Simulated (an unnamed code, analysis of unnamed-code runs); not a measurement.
## A hop of Zn in Zn3SbN3 (Cm), charge −2

Aim: the barrier of one jump in Zn3SbN3 (Cm) at charge −2: V_Zn hop (2.9 Å). The model is a cell of 56 host atoms with 1 Zn taken out; Zn is the atom that moves.

Program: the unnamed code. Level of theory: plane-wave PAW DFT, PBEsol; nudged elastic band between two relaxed defect structures at fixed charge in a uniform background. Results are calculated unless marked as measured.

**1. The structure**

The cell holds 55 atoms: 23 Zn, 8 Sb and 24 N. Cell: a = 9.402 Å, b = 9.402 Å, c = 11.075 Å, α = 114.5°, β = 114.5°, γ = 88.1°. It derives from Zn3SbN3 (space group Cm). Nearest the centre at fractional (0.733, 0.732, 0.740): N55 at 1.33 Å, Zn51 at 1.44 Å, N26 at 2.51 Å, N41 at 2.51 Å, N54 at 2.59 Å, N53 at 2.60 Å, Zn50 at 2.71 Å, Sb52 at 2.82 Å. The cell carries charge −2.

Coordinates:

```xyz
55
Lattice="6.7597 -6.5343 0.0061 6.7597 6.5343 0.0061 -6.3964 0.0000 9.0407" Properties=species:S:1:pos:R:3 pbc="T T T"
Zn   -0.4041    0.0000    3.9840
Zn    1.6064   -1.4483    2.1727
Zn    1.6064    1.4483    2.1727
Sb    3.1510    0.0000    4.5261
N    -0.0531    1.7319    3.1623
N    -0.0531   -1.7319    3.1623
N     1.4415    0.0000    0.8548
Zn   -3.6023    0.0000    8.5043
Zn   -1.5918   -1.4483    6.6930
Zn   -1.5918    1.4483    6.6930
Sb   -0.0471    0.0000    9.0464
N    -3.2513    1.7319    7.6827
N    -3.2513   -1.7319    7.6827
N    -1.7566    0.0000    5.3751
Zn    2.9758    3.2672    3.9871
Zn    4.9862    1.8189    2.1758
Zn    4.9862    4.7155    2.1758
Sb    6.5309    3.2672    4.5292
N     3.3267    4.9991    3.1654
N     3.3267    1.5352    3.1654
N     4.8214    3.2672    0.8578
Zn   -0.2224    3.2672    8.5074
Zn    1.7880    1.8189    6.6961
Zn    1.7880    4.7155    6.6961
Sb    3.3327    3.2672    9.0495
N     0.1286    4.9991    7.6857
N     0.1286    1.5352    7.6857
N     1.6232    3.2672    5.3782
Zn    2.9758   -3.2672    3.9871
Zn    4.9862   -4.7155    2.1758
Zn    4.9862   -1.8189    2.1758
Sb    6.5309   -3.2672    4.5292
N     3.3267   -1.5352    3.1654
N     3.3267   -4.9991    3.1654
N     4.8214   -3.2672    0.8578
Zn   -0.2224   -3.2672    8.5074
Zn    1.7880   -4.7155    6.6961
Zn    1.7880   -1.8189    6.6961
Sb    3.3327   -3.2672    9.0495
N     0.1286   -1.5352    7.6857
N     0.1286   -4.9991    7.6857
N     1.6232   -3.2672    5.3782
Zn    6.3557    0.0000    3.9901
Zn    8.3661   -1.4483    2.1788
Zn    8.3661    1.4483    2.1788
Sb    9.9108    0.0000    4.5322
N     6.7066    1.7319    3.1684
N     6.7066   -1.7319    3.1684
N     8.2013    0.0000    0.8609
Zn    3.1575    0.0000    8.5105
Zn    5.1679   -1.4483    6.6992
Sb    6.7126    0.0000    9.0526
N     3.5084    1.7319    7.6888
N     3.5084   -1.7319    7.6888
N     5.0031    0.0000    5.3812
```

The cell's shortest repeat is 9.4 Å.

**2. Relaxation of the start point, charge −2**

A barrier is counted from a minimum, so both ends are relaxed first. Small random displacements break the symmetry of the ideal sites, so that the defect can distort if it gains by it. The charge of −2 is set by the electron count, and a uniform background keeps the cell neutral.

Contents of qm2.start/input.yaml:

```yaml
crystal:
  lattice:
    - [6.75971426, -6.53433939, 0.00612541]
    - [6.75971426, 6.53433939, 0.00612541]
    - [-6.39637934, 0.0, 9.04065438]
  atoms:
    - { symbol: Zn, position: [0.17849326, 0.17849326, 0.44043488] }
    - { symbol: Zn, position: [0.34319894, 0.12155238, 0.24001245] }
    - { symbol: Zn, position: [0.12155238, 0.34319894, 0.24001245] }
    - { symbol: Sb, position: [0.46963901, 0.46963901, 0.50000293] }
    - { symbol: "N", position: [0.02893677, 0.29398648, 0.34957044] }
    - { symbol: "N", position: [0.29398648, 0.02893677, 0.34957044] }
    - { symbol: "N", position: [0.15126316, 0.15126316, 0.09434241] }
    - { symbol: Zn, position: [0.17849326, 0.17849326, 0.94043488] }
    - { symbol: Zn, position: [0.34319894, 0.12155238, 0.74001245] }
    - { symbol: Zn, position: [0.12155238, 0.34319894, 0.74001245] }
    - { symbol: Sb, position: [0.46963901, 0.46963901, 1.00000293] }
    - { symbol: "N", position: [0.02893677, 0.29398648, 0.84957044] }
    - { symbol: "N", position: [0.29398648, 0.02893677, 0.84957044] }
    - { symbol: "N", position: [0.15126316, 0.15126316, 0.59434241] }
    - { symbol: Zn, position: [0.17849326, 0.67849326, 0.44043488] }
    - { symbol: Zn, position: [0.34319894, 0.62155238, 0.24001245] }
    - { symbol: Zn, position: [0.12155238, 0.84319894, 0.24001245] }
    - { symbol: Sb, position: [0.46963901, 0.96963901, 0.50000293] }
    - { symbol: "N", position: [0.02893677, 0.79398648, 0.34957044] }
    - { symbol: "N", position: [0.29398648, 0.52893677, 0.34957044] }
    - { symbol: "N", position: [0.15126316, 0.65126316, 0.09434241] }
    - { symbol: Zn, position: [0.17849326, 0.67849326, 0.94043488] }
    - { symbol: Zn, position: [0.34319894, 0.62155238, 0.74001245] }
    - { symbol: Zn, position: [0.12155238, 0.84319894, 0.74001245] }
    - { symbol: Sb, position: [0.46963901, 0.96963901, 1.00000293] }
    - { symbol: "N", position: [0.02893677, 0.79398648, 0.84957044] }
    - { symbol: "N", position: [0.29398648, 0.52893677, 0.84957044] }
    - { symbol: "N", position: [0.15126316, 0.65126316, 0.59434241] }
    - { symbol: Zn, position: [0.67849326, 0.17849326, 0.44043488] }
    - { symbol: Zn, position: [0.84319894, 0.12155238, 0.24001245] }
    - { symbol: Zn, position: [0.62155238, 0.34319894, 0.24001245] }
    - { symbol: Sb, position: [0.96963901, 0.46963901, 0.50000293] }
    - { symbol: "N", position: [0.52893677, 0.29398648, 0.34957044] }
    - { symbol: "N", position: [0.79398648, 0.02893677, 0.34957044] }
    - { symbol: "N", position: [0.65126316, 0.15126316, 0.09434241] }
    - { symbol: Zn, position: [0.67849326, 0.17849326, 0.94043488] }
    - { symbol: Zn, position: [0.84319894, 0.12155238, 0.74001245] }
    - { symbol: Zn, position: [0.62155238, 0.34319894, 0.74001245] }
    - { symbol: Sb, position: [0.96963901, 0.46963901, 1.00000293] }
    - { symbol: "N", position: [0.52893677, 0.29398648, 0.84957044] }
    - { symbol: "N", position: [0.79398648, 0.02893677, 0.84957044] }
    - { symbol: "N", position: [0.65126316, 0.15126316, 0.59434241] }
    - { symbol: Zn, position: [0.67849326, 0.67849326, 0.44043488] }
    - { symbol: Zn, position: [0.84319894, 0.62155238, 0.24001245] }
    - { symbol: Zn, position: [0.62155238, 0.84319894, 0.24001245] }
    - { symbol: Sb, position: [0.96963901, 0.96963901, 0.50000293] }
    - { symbol: "N", position: [0.52893677, 0.79398648, 0.34957044] }
    - { symbol: "N", position: [0.79398648, 0.52893677, 0.34957044] }
    - { symbol: "N", position: [0.65126316, 0.65126316, 0.09434241] }
    - { symbol: Zn, position: [0.67849326, 0.67849326, 0.94043488] }
    - { symbol: Zn, position: [0.84319894, 0.62155238, 0.74001245] }
    - { symbol: Sb, position: [0.96963901, 0.96963901, 1.00000293] }
    - { symbol: "N", position: [0.52893677, 0.79398648, 0.84957044] }
    - { symbol: "N", position: [0.79398648, 0.52893677, 0.84957044] }
    - { symbol: "N", position: [0.65126316, 0.65126316, 0.59434241] }
total_charge: -2
basis:
  ecutwfc: 420
  xc_grid: 2
hamiltonian:
  xc: pbesol
kpoints:
  mp_grid: { grid: [1, 1, 1], shift: [0.25, 0.25, 0.25] }
scf:
  occupations: { method: fixed }
  max_iter: 100
output:
  forces: true
relax:
  f_tol: 0.02
  max_steps: 70
  random_displacement: { amplitude: 0.03, seed: 6479 }
```

Run with:

```
dft run input.yaml --threads 32 --pin off --max-ram 84787MiB --backend cuda --events-out ev --progress --plain --runs-dir out --max-vram 78GiB
```

Numbers of over 12 decimals in the logs are rounded to 6 here.

The log of the run:

```text
[... repeated set-up lines and file paths are left out, and long positions are rounded to six places ...]
The last accepted step is kept in <dir> (removed where the run ends without a failure and the disk answers)
Engine: dft, aarch64-unknown-linux-gnu
Pseudopotentials: kind: paw
Pseudopotential: Zn, paw, valence charge 12, recommended cutoff 420 eV (normal), Zn.paw
Pseudopotential: Sb, paw, valence charge 15, recommended cutoff 420 eV (normal), Sb.paw
Pseudopotential: N, paw, valence charge 5, recommended cutoff 420 eV (normal), N.paw
Functional definition: PBEsol
  exchange = pbesol_x
  correlation = pbesol_c
[...]
Crystal: 55 atoms, lattice volume = 799.168 Å³
Basis set: ecut = 420 eV, 15649 PW (Γ), exchange–correlation on 128×128×150 points (8 copies of the dense FFT grid, shifted against one another)
Bands: 314, of which v1, the nominal top of the filled ones, is band 259 counted from 1 (258 counted from 0)
Symmetry: 1 space group operations
k-points: 1
Non-local potential: Zn, projectors of the file, l = 0: 2, l = 1: 2, l = 2: 3, l = 3: 1
Non-local potential: Sb, projectors of the file, l = 0: 2, l = 1: 2, l = 2: 2, l = 3: 2
Non-local potential: N, projectors of the file, l = 0: 2, l = 1: 2, l = 2: 1
PAW form: soft (Blöchl's): semilocal exchange-correlation on the pseudo side does not see the compensation charge
PAW frozen core: Zn, regenerated for the run's functional, and the local potential with it (the file was generated under x = pbe(κ = 0.804, μ = 0.219515), c = pbe(β = 0.066725))
PAW frozen core: Sb, regenerated for the run's functional, and the local potential with it (the file was generated under x = pbe(κ = 0.804, μ = 0.219515), c = pbe(β = 0.066725))
PAW frozen core: N, regenerated for the run's functional, and the local potential with it (the file was generated under x = pbe(κ = 0.804, μ = 0.219515), c = pbe(β = 0.066725))
PAW one-centre angular grid: Zn, 590 points (default); XC on 64 Gauss nodes
PAW one-centre angular grid: Sb, 590 points (default); XC on 64 Gauss nodes
PAW one-centre angular grid: N, 110 points (default); XC on 64 Gauss nodes
Initial density: superposition of atomic densities (neutral atoms scaled as one to the charged cell's electrons: chi_scale 0, normalization atom), corrected by the library's trained network
Initial wavefunctions: pseudopotential atomic-orbital guess
[...]
Functional: x = pbesol(κ = 0.804, μ = 0.123457), c = pbesol(β = 0.046)
SCF iter   1: F=—  HF=-135785.131376 eV  |F-HF|=—  |Δ(HF+E_count)|=         —  Δρ=2.61e-2  dr2=4.07e0  ethr=1.77e-3  ⟨swp⟩=5.0  Hψ=1051  notcnv=0  defer=53
preconditioner: auto → Resta (q_TF=auto, 2.538 Å⁻¹)  ε∞=5.6  [insulator: Δε(μ)=1.475 eV  Ē_g=13.890 eV  n_scr=222 (ndim 8)  ℏωp=29.9 eV  f_vac=0.028  ε∞_Penn≈5.6]
SCF iter   2: F=—  HF=-135784.045625 eV  |F-HF|=—  |Δ(HF+E_count)|=    1.09e0  Δρ=5.15e-3  dr2=1.98e-1  ethr=7.85e-4  ⟨swp⟩=2.0  Hψ=536  notcnv=0  defer=52
[...]
SCF iter  10: F=-135783.858656 eV  HF=-135783.858656 eV  |F-HF|=4.67e-7  |Δ(HF+E_count)|=   3.85e-6  Δρ=1.03e-5  dr2=1.47e-6  ethr=1.93e-9  ⟨swp⟩=3.0  Hψ=1040  notcnv=0
SCF 1 converged in 10 iterations: F = -135783.858656 eV  dr2 = 1.47e-6
  greatest PAW one-centre occupation: 0.997 electrons in one spin orbital (limit 2), on the Sb atom at site 3 (counted from 0), in its partial waves of l = 2
relax step   1: F+E_penalty+E_count = -135783.85865610 eV  Δ(F+E_penalty+E_count) = +0.000e0 eV  max|allowed force component| = 1.840e0 eV/Å  Δτ_max = 0.0000 Å  (10 SCF iters, dr2 threshold 1.00e-5 eV, accepted)
[...]
iter 1 solved again at ethr=3.84e-5 eV; its pass at ethr=3.10e-3 eV (dr2=1.99e-1 eV) is discarded
SCF iter   1: F=—  HF=-135784.572765 eV  |F-HF|=—  |Δ(HF+E_count)|=         —  Δρ=5.75e-3  dr2=1.98e-1  ethr=3.84e-5  ⟨swp⟩=2.0  Hψ=1026  notcnv=0  defer=51
SCF iter   2: F=—  HF=-135784.540509 eV  |F-HF|=—  |Δ(HF+E_count)|=   3.23e-2  Δρ=2.68e-3  dr2=5.77e-2  ethr=3.82e-5  ⟨swp⟩=2.0  Hψ=478  notcnv=0  defer=53
[...]
SCF 2 converged in 6 iterations: F = -135784.529960 eV  dr2 = 3.66e-5
[...]
SCF 3 converged in 7 iterations: F = -135784.727117 eV  dr2 = 1.03e-5
[...]
SCF 4 converged in 7 iterations: F = -135784.757008 eV  dr2 = 6.31e-6
[...]
SCF 5 converged in 6 iterations: F = -135784.787157 eV  dr2 = 3.70e-6
[...]
SCF 6 converged in 6 iterations: F = -135784.787705 eV  dr2 = 1.84e-6
[...]
SCF 7 converged in 6 iterations: F = -135784.792199 eV  dr2 = 6.00e-7
[...]
SCF 8 converged in 4 iterations: F = -135784.792199 eV  dr2 = 8.28e-9
[...]
SCF converged after 4 iterations
[...]
max |Σ_I F_I| component: 9.75e-6 eV/Å
--- Relaxed structure (8 steps of the walk, 8 accepted, 0 SCFs on fresh bases) ---
  F+E_penalty+E_count = -135784.79219933 eV   max|allowed force component| = 9.345e-3 eV/Å
  atoms:
    - { symbol: Zn, position: [0.180557, 0.177386, 0.438638] }
    - { symbol: Zn, position: [0.346779, 0.110484, 0.233286] }
    [... 1 atom left out ...]
    - { symbol: Sb, position: [0.477653, 0.473015, 0.504154] }
    [... 21 atoms left out ...]
    - { symbol: N, position: [0.026853, 0.794730, 0.853045] }
    [... 14 atoms left out ...]
    - { symbol: N, position: [0.807607, 0.045769, 0.858363] }
    [... 1 atom left out ...]
    - { symbol: Zn, position: [0.679787, 0.676733, 0.439068] }
    [... 6 atoms left out ...]
    - { symbol: Zn, position: [0.674045, 0.685434, 0.939855] }
    - { symbol: Zn, position: [0.830715, 0.637019, 0.747617] }
    - { symbol: Sb, position: [0.964292, 0.976218, 0.998998] }
    - { symbol: N, position: [0.523067, 0.798798, 0.858860] }
    - { symbol: N, position: [0.791503, 0.532044, 0.855039] }
    - { symbol: N, position: [0.657617, 0.639334, 0.585092] }
```

It took 4.4 s on 1 × NVIDIA GB200 with 32 threads of Arm Neoverse V2, shared host; peak memory 1.3 GiB.

Relaxation path:

```tsv
step	energy less that of the first step (eV)	largest force component (eV/Å)
1	0.0000	1.8403
2	-0.6713	0.8131
3	-0.8685	0.2988
4	-0.8984	0.2068
5	-0.9285	0.1040
6	-0.9290	0.0885
7	-0.9335	0.0094
8	-0.9335	0.0093
```

The atoms that moved most (Å, from the sites as typed, ahead of the random displacement, the mean shift of all atoms taken out):

```tsv
atom	dx	dy	dz	length
Zn51	-0.026	0.180	0.065	0.193
N41	0.153	0.018	0.076	0.171
N55	0.024	-0.122	-0.087	0.152
Zn36	-0.098	-0.058	-0.100	0.151
N53	-0.064	0.067	0.080	0.123
Zn2	-0.005	-0.098	-0.064	0.118
Sb52	0.018	0.075	-0.013	0.078
Zn50	0.023	0.072	-0.009	0.076
```

Neighbours of Zn51 at the end:

```tsv
atom	distance (Å)
N55	1.868
N54	1.972
N26	1.981
Zn50	2.943
Zn22	2.991
Sb52	3.083
Sb4	3.184
Zn43	3.291
Sb32	3.313
```

Read from the output:

- free energy: -135784.7922 eV
- r.m.s. move of the farther half of the atoms: 0.04012 Å
- largest move from the ideal geometry of this structure, a common shift of the far atoms taken out: 0.2069 Å

The relaxation gained 0.934 eV and ended with a largest force component of 0.0093 eV/Å.

(Part 1 of 4 ends here.)

[Logs are printed without paths, hosts, clocks, repeated set-up lines and the standing remarks that a program may print on its own settings, such as how far it seeks lower states.]

[Hosts, paths, dates, database ids (printed as entryN), source tags and the programs' standing remarks are cut or masked in the printed files.]
